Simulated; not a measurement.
## BiCl3 bilayer, AA: dipole of the cell against applied field, fitted and tested on a withheld row

System: BiCl3 bilayer, AA, 12 Cl and 4 Bi in the cell. Cell as run: a = 6.961, b = 6.961, c = 27.164 Å, angles 90.0, 90.0, 120.0°, 16 atoms. From the study “BiCl3 bilayer (AA) in a perpendicular field”.

Method: plane-wave DFT, PBE-D3(BJ), built-in PAW; response to a field along the normal, atoms held. The program's warnings: xc potential rough in thin density. Semilocal functionals give gaps that are too small, and excitons are not included. Spin-orbit coupling is left out, which matters for the bands of elements this heavy.

Computed values, one withheld:

| applied field (V/Å) | dipole of the cell (e·Å) |
| --- | --- |
| -0.2 | ? |
| -0.1 | -0.195 |
| 0 | 0.000 |
| 0.1 | 0.195 |
| 0.2 | 0.389 |
| 0.35 | 0.682 |

**Question.** Choose a law, fit it, and give the withheld dipole of the cell (applied field = -0.2 V/Å).

**Law.** In a weak field the induced dipole is proportional to the field, so the points should lie on a straight line whose intercept is the permanent dipole. In symbols, p = c0 + c1 F, with dipole of the cell in e·Å.

**Fit.** Least squares on 5 rows: the means are 0.11 for F and 0.2142 for the value; the sums about the means are Sxx = 0.122 and Sxy = 0.23769. So c1 = Sxy/Sxx = 1.94828 and c0 = 0.2142 − c1 × 0.11 = -1.1066e-4.

| applied field (V/Å) | computed | fit | computed − fit |
| --- | --- | --- | --- |
| -0.1 | -0.195 | -0.1949 | -0.0001 |
| 0 | 0.000 | -0.0001 | 0.0001 |
| 0.1 | 0.195 | 0.1947 | 0.0003 |
| 0.2 | 0.389 | 0.3895 | -0.0005 |
| 0.35 | 0.682 | 0.6818 | 0.0002 |

The slope, 1.95 e Å²/V, is the response of the cell; times 14.40 eV Å it is a polarisability volume α of 28.1 Å³. Over the cell's area of 41.96 Å², 4πα/A = 8.4 Å, which in a slab model is d (1 − 1/ε).

**Prediction.** At applied field = -0.2 V/Å the law predicts -0.3898 e·Å. The computed value is -0.389 e·Å, 0.0008 above the prediction (0.2 % of it). The row lies beyond the fitted rows, so this is an extrapolation. The miss is 2.6 times the rms residual of the fit, 0.0003.

Wall times in the study that this comes from, which may hold more runs than are used here (PBE-D3(BJ), BiCl3, 16 atoms, k-mesh 12×12×1, cutoff 420 eV), all on 4 threads of Arm Neoverse V1, shared host:

| run | runs | wall time |
| --- | --- | --- |
| SCF, bands and DOS | 2 | 3.6 to 3.9 min each |
| SCF and bands | 4 | 3.3 to 3.7 min each |

[Hosts, paths, dates, database ids (printed as entryN), source tags and the programs' standing remarks are cut or masked in the printed files.]

[Maps of the electrostatic potential energy from the program leave out the sawtooth potential of an applied field or a dipole correction, so their vacuum need not be flat; planar profiles and work functions include it.]
